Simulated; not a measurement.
# B on Rh(111), ontop start, 2x2 cell: photoemission fingerprints, part 2 of 3

What would XPS and UPS show for B on Rh(111), ontop start, 2x2 cell?

DFT, PBE, plane-wave PAW, scalar-relativistic; PAW set soft_1 (the session's first sound run).

So far, work function, upper face (eV): step 2 (the clean face) 5.14; step 3 (relaxing the atoms) 5.42.

## Step 4: Bands by layer

This is the main run. States are solved along the surface zone's path and weighed by where they lie along the normal, since photoemission sees the top layers. The cell holds 4 small cells, so the bands are unfolded.

input.yaml reads:

```yaml
crystal:
  lattice:
    - [5.4164379439, 0.0, 0.0]
    - [2.7082189719, 4.6907728574, 0.0]
    - [0.0, 0.0, 23.583754593]
  atoms:
    - { symbol: B, position: [0.3321996881, -0.1635214961, 0.6462372715] }
    - { symbol: Rh, position: [-0.0145517395, 0.0087582183, 0.5991850687] }
    - { symbol: Rh, position: [0.5061400645, 0.0086843583, 0.598939089] }
    - { symbol: Rh, position: [-0.0003124229, 0.5016409666, 0.5957207546] }
    - { symbol: Rh, position: [0.5056660636, 0.4891185549, 0.5990734354] }
    - { symbol: Rh, position: [0.8345989356, 0.3357992428, 0.5040402815] }
    - { symbol: Rh, position: [0.3297457736, 0.3357855594, 0.5039725694] }
    - { symbol: Rh, position: [0.8346415567, 0.8307641728, 0.5039266822] }
    - { symbol: Rh, position: [0.332771616, 0.8344646153, 0.5043836311] }
    - { symbol: Rh, position: [0.166666667, 0.166666667, 0.411777162] }
    - { symbol: Rh, position: [0.666666667, 0.166666667, 0.411777162] }
    - { symbol: Rh, position: [0.166666667, 0.666666667, 0.411777162] }
    - { symbol: Rh, position: [0.666666667, 0.666666667, 0.411777162] }
    - { symbol: Rh, position: [0.0, 0.0, 0.318015521] }
    - { symbol: Rh, position: [0.5, 0.0, 0.318015521] }
    - { symbol: Rh, position: [0.0, 0.5, 0.318015521] }
    - { symbol: Rh, position: [0.5, 0.5, 0.318015521] }
kpoints:
  mp_grid: { grid: [12, 12, 1] }
scf:
  occupations: { method: fermi_dirac, width: 0.05 }
  n_extra_bands: 16
hamiltonian:
  xc: pbe
  pseudopotentials: { kind: paw, paw: { folder: soft_1 } }
output:
  forces: true
  write_potential: true
  volumetric_format: []
  dos:
    projected:
      site_lists:
        adsorbate: [0]
        layer_1: [1, 2, 3, 4]
        layer_2: [5, 6, 7, 8]
        layer_3: [9, 10, 11, 12]
        other_layers: [13, 14, 15, 16]
    de: 0.05
    e_range: [-30, 12]
    method: { smearing: { sigma: 0.15, scheme: gaussian } }
  eigenstates:
    kpoints:
      - [0.33333333, -0.33333333, 0.0]
      - [0.25, -0.375, 0.0]
      - [0.16666667, -0.41666667, 0.0]
      - [0.08333333, -0.45833333, 0.0]
      - [0.0, 0.5, 0.0]
      - [-0.08333333, 0.45833333, 0.0]
      # [... 29 more points ...]
      - [0.25, 0.5, 0.0]
      - [0.29166667, -0.41666667, 0.0]
    e_range: [-8.0, 4.0]
    unfold:
      supercell_matrix: [[2, 0, 0], [0, 2, 0], [0, 0, 1]]
      layers:
        axis: 3
        edges: [0.148407, 0.434928, 0.435028, 0.564112, 0.564212, 0.815844]
efield:
  axis: 3
  dipole_correction: true
```

Launch:

```bash
> dft run input.yaml --threads 8 --pin off --max-ram 40960MiB --backend cuda --events-out ev --progress --plain --runs-dir out
```

Numbers of over 12 decimals in the logs are rounded to 6 here.

What it wrote:

```text
[...]
Crystal: 17 atoms, lattice volume = 599.199 Å³
Basis set: ecut = 420 eV, 11629 PW (Γ), exchange–correlation on 80×80×320 points (8 copies of the dense FFT grid, shifted against one another)
Bands: 154, of which v1, the nominal top of the filled ones, is band 138 counted from 1 (137 counted from 0)
Symmetry: 1 space group operations
[...]
k-points: 74 of 144 (time reversal used)
[...]
SCF iter   1: F=—  HF=-102604.924539 eV  |F-HF|=—  |Δ(HF+E_count)|=         —  Δρ=6.96e-2  dr2=4.46e1  ethr=3.10e-3  p=-0.000 e·Å  D=-4.61e-6 V/Å  ΔV_dip=0.00 eV  dr2_dipole=8.41e0  V_vac-E_F(+/−)=5.84/5.84 eV  ⟨swp⟩=7.8  Hψ=46932  notcnv=0
[...]
SCF iter   6: F=—  HF=-102596.546339 eV  |F-HF|=—  |Δ(HF+E_count)|=   1.55e-3  Δρ=5.65e-4  dr2=3.86e-3  ethr=5.02e-6  p=-0.038 e·Å  D=-1.16e-2 V/Å  ΔV_dip=0.27 eV  dr2_dipole=7.70e-5  V_vac-E_F(+/−)=5.44/5.16 eV  ⟨swp⟩=3.1  Hψ=20980  notcnv=0  defer=12
[...]
SCF iter  10: F=—  HF=-102596.543721 eV  |F-HF|=—  |Δ(HF+E_count)|=   1.44e-6  Δρ=1.01e-5  dr2=1.60e-6  ethr=4.33e-9  p=-0.038 e·Å  D=-1.16e-2 V/Å  ΔV_dip=0.27 eV  dr2_dipole=3.36e-8  V_vac-E_F(+/−)=5.42/5.14 eV  ⟨swp⟩=2.0  Hψ=16179  notcnv=0  defer=12
[...]
SCF 1 converged in 12 iterations: F = -102596.543721 eV  dr2 = 2.27e-8
[...]
SCF converged after 12 iterations
[...]
```

Elapsed: 8.8 s, on 1 × NVIDIA GB200 with 8 threads of Arm Neoverse V2, shared host; peak memory 4.5 GiB; 42 s of CPU time.

The column dr2 measures how far the density is from self-consistency, as an energy; F and HF (Harris–Foulkes) agree once it is small.

Numbers from this step:

```
free energy                                    : -102596.5437 eV
energy at zero smearing                        : -102596.4278 eV
smearing term TS                               : 0.2319 eV
Fermi energy                                   : 5.059 eV
share of occupied states in no projected shell : 0.0111 of the occupied states in the window
DOS at the Fermi level                         : 28.12 states/eV/cell
work function, upper face                      : 5.417 eV
work function, lower face                      : 5.143 eV
```

A(k,E), total over k along the path and E. Zero: Fermi level.

Values in eV⁻¹, 12 rows by 16 columns, each cell a mean:
```
0.7 2.0 2.1 1.5 0.9 1.3 2.2 1.8 1.8 1.8 2.0 4.7 4.9 3.2 1.5 0.6
4.0 2.1 2.2 3.9 2.5 2.7 3.9 3.2 2.4 2.3 4.6 4.7 3.5 4.1 4.1 4.3
2.1 2.9 2.6 3.1 3.7 3.8 4.1 4.2 2.9 3.8 4.4 2.5 1.7 2.6 2.3 1.9
2.7 2.5 2.5 3.1 4.5 3.4 2.7 2.8 4.5 4.8 3.4 2.3 2.2 2.0 3.0 2.8
3.4 3.8 3.7 3.2 4.4 5.0 3.8 4.2 5.7 4.9 2.8 2.1 1.8 2.5 2.6 3.2
4.2 3.2 3.5 4.4 4.3 7.0 9.3 8.7 5.0 3.4 3.9 3.2 3.1 2.8 3.4 4.0
3.5 4.2 3.6 3.3 3.8 2.3 0.9 1.3 3.1 2.8 1.4 1.1 1.2 1.5 2.5 3.4
4.5 3.6 4.1 4.4 2.4 0.7 0.4 0.4 1.2 3.0 2.6 2.0 1.5 2.5 3.8 4.8
1.2 2.3 2.6 1.7 2.0 2.1 1.3 1.7 2.3 2.3 3.4 3.3 3.3 3.6 3.0 1.3
0.1 0.1 0.1 0.5 1.0 1.1 2.1 1.7 0.8 1.4 1.2 2.3 2.9 1.7 0.2 0.1
0.0 0.0 0.0 0.1 0.4 1.0 0.3 0.5 1.0 0.1 0.1 0.1 0.1 0.1 0.1 0.0
0.3 0.3 0.3 0.4 0.5 0.3 1.0 0.7 0.3 0.4 0.2 0.1 0.1 0.0 0.2 0.3
```
Columns: k along the path (Å⁻¹) from 0 to 3.66; rows upwards: E (eV) from -7.7 to 1.08.

A(k,E), top over k along the path and E. Zero: Fermi level.

Values in eV⁻¹, 12 rows by 16 columns, each cell a mean:
```
0.14 0.31 0.36 0.40 0.31 0.35 0.38 0.42 0.40 0.40 0.44 1.15 1.19 0.65 0.25 0.13
0.84 0.56 0.57 0.78 0.58 0.72 1.09 0.88 0.76 0.66 1.08 1.01 0.78 0.82 0.93 0.92
0.47 0.66 0.62 0.92 0.93 0.88 0.81 0.88 0.65 0.86 1.10 0.81 0.55 0.85 0.55 0.43
0.64 0.68 0.63 0.70 1.09 0.95 0.71 0.78 1.20 1.26 1.04 0.68 0.56 0.58 0.83 0.67
0.69 0.92 0.94 0.85 1.04 1.00 0.74 0.83 1.16 1.11 0.69 0.52 0.54 0.64 0.73 0.71
1.88 1.09 1.09 1.25 1.15 1.58 2.19 1.99 1.29 1.00 0.85 0.58 0.52 0.55 0.94 1.79
0.61 1.01 0.97 0.98 0.89 0.69 0.42 0.51 0.76 0.64 0.41 0.38 0.40 0.43 0.57 0.63
0.64 0.63 0.73 0.66 0.64 0.37 0.24 0.28 0.51 0.75 0.65 0.51 0.38 0.60 0.93 0.68
0.23 0.33 0.36 0.28 0.32 0.48 0.48 0.50 0.42 0.36 0.64 0.83 0.86 0.84 0.41 0.22
0.03 0.04 0.04 0.07 0.08 0.12 0.20 0.17 0.08 0.13 0.16 0.29 0.35 0.20 0.04 0.03
0.01 0.01 0.01 0.02 0.03 0.03 0.02 0.02 0.04 0.02 0.03 0.04 0.02 0.03 0.02 0.01
0.24 0.24 0.27 0.35 0.39 0.05 0.03 0.03 0.19 0.37 0.19 0.03 0.04 0.02 0.14 0.24
```
Columns: k along the path (Å⁻¹) from 0 to 3.66; rows upwards: E (eV) from -7.7 to 1.08.

A(k,E), middle over k along the path and E. Zero: Fermi level.

Ten even steps from '_' (0.01 eV⁻¹) to '@' (3.49 eV⁻¹), each cell a mean:
```
______..__..________..________..__________::..::..__________
..::------::..__......::::..::::..::::::--==++++++==--::::..
++--::....::--..::::..::..::............++++------==----==++
....______..--::........::............==--..........::::....
____..::......--::::::::--::::::..::----::....__..........__
::::::::::......::::--==**++--::::::--::..____..........::::
==----::::::------::--::..::::--------::....::::....::::::==
______......::::--::::......::::--==::....::::::::..__..____
____..::::------==++::::....::==**====::::::____..::::....__
::::::......::--==**@@%%%%%%%%##++==--==++------::::----::::
::::::------::::::::**@@@@@@##==....----::--------::::::::::
--::....::::::::--++--..____::====--::____..__......__..::--
====++++--::::----..____________::::......________..::----==
--++==::--++**--..________________--::..............::--++--
##++++++++==--==::..____________..::::::......__......++**%%
__..--======::..::....______....::--------::......--++--::__
____________..::__::..______..::..__--==********##**--______
______________....__::--::::::____--..____..----::__________
________________....____..______::__________________________
__________________..::______..::____________________________
______________________::::::..______________________________
____________________________________________________________
```
Columns: k along the path (Å⁻¹) from 0 to 3.66; rows upwards: E (eV) from -7.7 to 1.08.

A(k,E), bottom over k along the path and E. Zero: Fermi level.

Ten even steps from '0' (0.0 eV⁻¹) to '9' (4.6 eV⁻¹), each cell a mean:
```
000102100011120100111455310000
123332101122523222225655553211
643223533333342222147544455456
211012342224343222464322323222
012333343354445324543311232320
443321123444544544442011113134
222222345411111365542222122422
023112354431113446422222211231
875764323557886664321100122358
222124446798889864343222223332
333334442246765311332333322223
222333233420001343200111110122
445543333000000011221100013434
243234431000000003321111123443
433333233200000022233333432334
001221112231002322223222223210
000000010123332210123333432000
000000000011111001000122100000
000000000100000010000000000000
000000000110000100000000000000
000000000001211000000000000000
000000000000000000000000000000
```
Columns: k along the path (Å⁻¹) from 0 to 3.66; rows upwards: E (eV) from -7.7 to 1.08.

Peaks of A(k,E) at the labelled points: for each region the eleven nearest the zero at most, each over 6 % of that point's highest, less those above the energy where the solved bands run out; weight and spread sum the levels within three half widths or 0.3 eV, so near peaks share levels. Peaks of the spectral function, the first 40 of 128 rows:

```csv
point,weight on,E (eV),A (1/eV),weight near the peak,rms spread of levels (eV)
K,total,-3.08,10.16,2.706,0.119
K,total,-2.94,4.901,3.251,0.141
K,total,-2.86,4.867,3.242,0.14
K,total,-2.76,5.961,1.676,0.09
K,total,-2.3,13.32,2.496,0.049
K,total,-1.32,10.04,2.842,0.154
K,total,-1.04,7.597,2.664,0.141
K,total,-0.42,2.992,1.144,0.093
K,total,-0.26,4.87,1.165,0.097
K,total,0.1,8.935,3.013,0.091
K,total,0.2,8.94,2.973,0.082
K,top,-2.9,2.291,1.629,0.138
K,top,-2.78,2.672,1.222,0.143
K,top,-2.24,2.181,0.44,0.088
K,top,-1.52,0.643,0.43,0.125
K,top,-1.32,2.04,0.489,0.143
K,top,-1.06,0.739,0.413,0.123
K,top,-0.42,1.535,0.55,0.095
K,top,-0.26,2.051,0.557,0.098
K,top,0.1,1.449,0.433,0.115
K,top,0.22,0.972,0.414,0.095
K,middle,-3.7,1.546,0.926,0.132
K,middle,-3.6,2.644,0.935,0.139
K,middle,-3.08,1.607,0.481,0.124
K,middle,-2.96,1.088,0.639,0.141
K,middle,-2.86,1.157,0.638,0.141
K,middle,-2.76,1.423,0.414,0.098
K,middle,-1.32,4.964,0.985,0.112
K,middle,-1.04,0.966,0.9,0.099
K,middle,-0.42,0.709,0.239,0.101
K,middle,-0.26,0.941,0.241,0.106
K,middle,0.2,3.28,1.026,0.078
K,bottom,-3.1,3.025,0.756,0.098
K,bottom,-2.96,1.752,0.983,0.14
K,bottom,-2.86,1.68,0.982,0.14
K,bottom,-2.76,1.875,0.536,0.086
K,bottom,-2.3,11.77,1.986,0.017
K,bottom,-1.32,3.037,1.367,0.138
K,bottom,-1.04,5.913,1.35,0.134
K,bottom,-0.42,0.747,0.355,0.078
```

The DOS has structure finer than the step of the table below, so its rows give means over 0.5 eV, whole bins alone (the curve runs from -10.1 to 1.88 eV). Peaks (eV: height): total -2.73: 39.3, -1.52: 29.6, -0.62: 27.9, 0.38: 30.5; Rh 4d -2.73: 36.6, -1.52: 27.1, -0.62: 26.0, 0.38: 29.1; Rh 5s -5.22: 4.03, -2.02: 1.75; Rh 5p* -4.12: 0.394, -2.12: 0.597, 1.77: 0.769; B 2p -4.53: 0.311, -3.23: 0.532, -1.73: 0.417, -0.03: 0.303.

* holds the states left over by the projection beside any projected weight of its own. Table of DOS by E, zero at the Fermi level; means over each step; values in states/eV/cell:

```csv
E (eV),total,Rh 4d,Rh 5s,Rh 5p*,B 2p,B 2s
-9.0,0,0,0,0,0,0
-8.5,0.133,0.0404,0.0506,0.00108,0.00638,0.0343
-8.0,1.42,0.445,0.465,0.0187,0.0697,0.424
-7.5,2.40,0.754,0.597,0.0493,0.117,0.888
-7.0,0.886,0.0936,0.714,0.0138,0.00585,0.0580
-6.5,1.14,0.102,0.985,0.0241,0.00192,0.0248
-6.0,3.65,1.81,1.74,0.0543,0.0157,0.0227
-5.5,17.4,13.5,3.63,0.168,0.150,0.0384
-5.0,25.5,21.4,3.51,0.274,0.248,0.0627
-4.5,22.9,20.3,1.87,0.316,0.302,0.154
-4.0,22.2,20.4,1.04,0.362,0.258,0.142
-3.5,20.3,18.5,0.968,0.301,0.417,0.0475
-3.0,29.5,27.2,1.30,0.460,0.477,0.0929
-2.5,33.8,31.4,1.41,0.547,0.346,0.111
-2.0,24.9,22.3,1.59,0.539,0.385,0.119
-1.5,26.7,24.4,1.29,0.481,0.382,0.101
-1.0,23.6,21.8,1.01,0.394,0.258,0.0699
-0.5,25.3,23.5,1.09,0.384,0.222,0.0598
0.0,27.5,25.7,1.07,0.334,0.277,0.0878
0.5,26.2,24.6,1.03,0.231,0.201,0.111
1.0,8.30,6.18,1.38,0.287,0.309,0.141
1.5,4.98,2.36,1.62,0.511,0.407,0.0857
```

This run's widths, added to any smearing of the DOS itself: Gaussian 0.3 eV, Lorentzian 0.1 eV plus 0.08 an eV of depth. The intensity by binding energy, zero at the Fermi level; values in % of the maximum within 13 eV:

```csv
binding energy (eV),21.2 eV,40.8 eV,1486.7 eV,2984.3 eV,9251.7 eV
-1.0,2.19,2.18,2.19,2.21,2.29
-0.5,4.31,4.28,4.33,4.35,4.44
0.0,42.9,42.6,43.2,43.2,43.2
0.5,78.1,78.0,78.8,78.9,78.8
1.0,74.6,73.4,75.3,75.5,75.7
1.5,81.5,81.5,81.4,81.5,82.6
2.0,78.5,78.0,78.8,79.3,82.3
2.5,96.4,95.6,96.8,96.9,97.3
3.0,87.6,88.1,86.9,86.9,87.3
3.5,67.4,67.8,66.7,66.8,67.9
4.0,66.2,66.2,66.1,66.4,68.7
4.5,64.9,64.8,65.2,66.0,72.9
5.0,60.3,59.8,61.3,62.9,76.2
5.5,40.0,39.6,41.2,43.0,58.0
6.0,15.7,15.5,16.5,17.8,28.4
6.5,6.48,6.50,6.89,7.76,14.7
7.0,4.55,4.65,4.48,5.09,10.1
7.5,4.99,5.22,4.21,4.64,8.50
8.0,3.77,3.96,3.15,3.45,6.21
8.5,2.05,2.13,1.82,1.97,3.29
9.0,1.24,1.27,1.17,1.24,1.85
9.5,0.903,0.916,0.868,0.912,1.28
10.0,0.711,0.718,0.692,0.722,0.981
```

Maxima picked by a test of local sharpness, so broad peaks and shoulders can be missing; peaks within 0.45 eV of a curve's cut are left out. Valence peaks, by row:

```
photon energy (eV)  binding energy (eV)  height (% of the maximum within 13 eV)  main shell  its share (%)
              21.2                  7.5                                   5.009       Rh 4d          76.29
              21.2                  4.1                                   66.44       Rh 4d          97.95
              21.2                 2.65                                     100       Rh 4d          98.27
              21.2                 1.55                                   82.02       Rh 4d          97.93
              21.2                 0.65                                    80.4       Rh 4d          98.61
              40.8                  7.5                                    5.24       Rh 4d          85.25
              40.8                 4.15                                   66.49       Rh 4d           99.2
              40.8                  2.7                                     100       Rh 4d          99.39
              40.8                 1.55                                   82.11       Rh 4d          99.28
              40.8                 0.65                                   79.62       Rh 4d          99.51
              1487                 4.15                                   66.39       Rh 4d          98.44
              1487                 2.65                                     100       Rh 4d          98.94
              1487                 1.55                                   81.89       Rh 4d           98.8
              1487                 0.65                                   81.27       Rh 4d          98.98
              2984                 4.15                                   66.78       Rh 4d           96.5
              2984                 2.65                                     100       Rh 4d          97.61
              2984                 1.55                                   82.07       Rh 4d          97.29
              2984                 0.65                                   81.45       Rh 4d          97.69
              9252                  4.9                                   76.81       Rh 4d          70.52
              9252                 2.65                                     100       Rh 4d          87.54
              9252                  1.6                                   83.34       Rh 4d           85.7
              9252                 0.65                                   81.47       Rh 4d          87.83
```

From the Fermi level. The planar mean, electrostatic potential by z:

| z (Å) | planar mean, electrostatic potential (eV) |
| --- | --- |
| 0.0 | 5.23 |
| 0.5 | 5.17 |
| 1.0 | 5.14 |
| 1.5 | 5.14 |
| 2.0 | 5.14 |
| 2.5 | 5.14 |
| 3.0 | 5.14 |
| 3.5 | 5.14 |
| 4.0 | 5.14 |
| 4.5 | 5.12 |
| 5.0 | 5.06 |
| 5.5 | 4.83 |
| 6.0 | 3.98 |
| 6.5 | 0.587 |
| 7.0 | -13.6 |
| 7.5 | -23.6 |
| 8.0 | -13.7 |
| 8.5 | -0.922 |
| 9.0 | -7.02 |
| 9.5 | -21.8 |
| 10.0 | -20.2 |
| 10.5 | -5.01 |
| 11.0 | -2.85 |
| 11.5 | -17.6 |
| 12.0 | -23.2 |
| 12.5 | -10.3 |
| 13.0 | -0.562 |
| 13.5 | -10.3 |
| 14.0 | -23.2 |
| 14.5 | -17.6 |
| 15.0 | -3.69 |
| 15.5 | 1.35 |
| 16.0 | 4.22 |
| 16.5 | 5.13 |
| 17.0 | 5.35 |
| 17.5 | 5.40 |
| 18.0 | 5.41 |
| 18.5 | 5.42 |
| 19.0 | 5.42 |
| 19.5 | 5.42 |
| 20.0 | 5.42 |
| 20.5 | 5.42 |
| 21.0 | 5.42 |
| 21.5 | 5.42 |
| 22.0 | 5.41 |
| 22.5 | 5.36 |
| 23.0 | 5.30 |

Shapes are the site's partial DOS without matrix elements, which overweights lines from ligand s bands. Intensity against emission energy less the core level's binding energy, zero at the Fermi level; read off at these points; values in % of the unpolarised maximum:

```csv
emission energy less the core level's binding energy (eV),B K,"B K, E along x","B K, E along y","B K, E along z",Rh L-beta2
-10.00,1.10,0.667,0.667,1.95,6.15
-9.50,1.63,0.811,0.812,3.27,7.30
-9.00,2.98,1.02,1.02,6.89,8.82
-8.50,6.65,1.38,1.38,17.2,10.8
-8.00,12.7,1.96,1.96,34.0,13.6
-7.62,14.9,2.50,2.50,39.7,16.3
-7.50,14.6,2.69,2.69,38.3,17.3
-7.00,10.0,3.89,3.89,22.3,22.6
-6.50,8.49,7.55,7.57,10.4,30.4
-6.00,15.9,19.4,19.4,8.77,41.1
-5.50,33.5,43.1,43.3,14.1,53.8
-5.00,52.1,64.1,64.4,27.8,66.2
-4.50,63.5,73.0,73.2,44.4,76.5
-4.00,71.4,84.7,84.6,44.7,84.7
-3.50,89.5,115,114,39.7,91.7
-3.12,99.7,126,126,46.6,96.2
-3.00,99.8,125,124,50.3,97.4
-2.50,92.0,104,104,67.9,99.9
-2.00,90.4,91.1,91.3,88.8,98.5
-1.72,89.9,87.7,87.9,94.1,96.3
-1.50,86.1,83.1,83.1,92.1,93.9
-1.00,69.5,64.3,64.2,79.7,86.1
-0.50,55.7,49.5,49.4,65.9,74.1
0.00,33.1,29.4,29.5,34.2,58.1
0.50,8.08,7.17,7.19,7.47,42.0
1.00,2.05,2.04,2.04,1.87,29.4
```

Recipe: projected DOS times atomic cross section and asymmetry factor (unpolarised light, 90° from the beam), occupied states only, Fermi edge at 300 K, a Lorentzian width of 0.1 eV growing by 0.08 eV per eV of binding energy, and a resolution of 0.3 eV. Each atom is damped by exp[−depth/(λ cos θ)], θ = 0° from the normal, λ from the universal curve. Curves are cut 10 eV under the photon energy, above any shell that the free atom's threshold puts out of reach, or at the lower edge of the window: 10.2 eV at 21.2 eV, 10.2 eV at 40.8 eV, 10.2 eV at 1486.7 eV, 10.2 eV at 2984.3 eV and 10.2 eV at 9251.7 eV. A star in tables and legends marks shells that hold the states left over by the projection (1.1 % of the filled ones), a stand-in for orbitals that the files don't project on. Matrix elements of the solid and inelastic losses aren't modelled, nor non-dipole terms, which matter above 3 keV.

How the area divides among the shells (%):

```
shell  21.2 eV  40.8 eV  1486.7 eV  2984.3 eV  9251.7 eV
 B 2p      1.6      0.4        0.0        0.0        0.0
Rh 5s      0.1      0.1        1.7        4.0       20.2
Rh 4d     97.7     99.0       98.1       95.7       79.1
```

Cross sections used, in Mb an electron:

| shell | 21.2 eV | 40.8 eV | 1486.7 eV | 2984.3 eV | 9251.7 eV |
| --- | --- | --- | --- | --- | --- |
| B 2p | 1.6 | 0.36 | 2.4e-6 | 1.5e-7 | 1.4e-9 |
| Rh 5s | 0.015 | 0.024 | 2.5e-4 | 7.0e-5 | 6.9e-6 |
| Rh 4d | 3.0 | 3.3 | 0.0015 | 1.8e-4 | 3.2e-6 |

(Part 2 of 3 ends here.)

[Logs are printed without paths, hosts, clocks, repeated set-up lines and the standing remarks that a program may print on its own settings, such as how far it seeks lower states.]

[Hosts, paths, dates, database ids (printed as entryN), source tags and the programs' standing remarks are cut or masked in the printed files.]

[Maps of the electrostatic potential energy from the program leave out the sawtooth potential of an applied field or a dipole correction, so their vacuum need not be flat; work functions include it.]
